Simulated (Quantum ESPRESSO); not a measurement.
# Calculated records

Some values are withheld and marked by numbers in brackets.

```
! title: W(110): thickness series by an ASE script
! method: plane-wave DFT, PBE, GBRV ultrasoft pseudopotentials (and 1 further level or step)
! program: Quantum ESPRESSO 7.5
! settings of one run: cutoff 40 Ry, smearing, Marzari-Vanderbilt smearing, smearing width 0.02 Ry, SCF threshold 1.00e-7, metal on, maxstep 100, builder bcc110, a 3.16, (3, 4, 5, 6, 7, 8) layers, vacuum 7.5, k 12, k2 12, gbrv-pbe-1.5 potentials, 12×12×1 k-mesh, assume isolated esm, esm bc bc1
! cost: 3 runs, 41 min in all on 4 MPI ranks of Arm Neoverse V2, shared host (the runs of this entry)
! notes: The slabs are cut from the bulk at the tabulated lattice constant and not relaxed; the surface energy comes from a straight line through the energies of all but the thinnest slab. Spin-orbit coupling is left out; depending on the atoms that carry the levels of interest, it can split and shift them by tenths of an eV to an eV or more.
! work function of the thickest slab, PBE, GBRV ultrasoft: [1]
! unrelaxed surface energy, PBE, GBRV ultrasoft: 3.29 J/m²
! work function of the thickest slab, LDA, GBRV ultrasoft: 5.18 eV
! unrelaxed surface energy, LDA, GBRV ultrasoft: 3.80 J/m²
CELL_PARAMETERS angstrom
2.23446 -1.58000 0.00000
2.23446 1.58000 0.00000
0.00000 0.00000 30.64120
ATOMIC_POSITIONS crystal
W 0.00000 0.00000 0.24477
W 0.50000 0.50000 0.31769
W 0.00000 0.00000 0.39062
W 0.50000 0.50000 0.46354
W 0.00000 0.00000 0.53646
W 0.50000 0.50000 0.60938
W 0.00000 0.00000 0.68231
W 0.50000 0.50000 0.75523
```

Fill in the bracketed values.

[1] work function of the thickest slab, PBE, GBRV ultrasoft (W(110)): 4.91 eV. The thickest slab gives a work function of 4.91 eV and the series an unrelaxed surface energy of 3.29 J/m² (PBE, GBRV ultrasoft).

[Logs are printed without paths, hosts, clocks, repeated set-up lines and the standing remarks that a program may print on its own settings, such as how far it seeks lower states.]

[Hosts, paths, dates, database ids (printed as entryN), source tags and the programs' standing remarks are cut or masked in the printed files.]

[Maps of the electrostatic potential energy from the unnamed code leave out the sawtooth potential of an applied field or a dipole correction, so their vacuum need not be flat; planar profiles and work functions include it.]
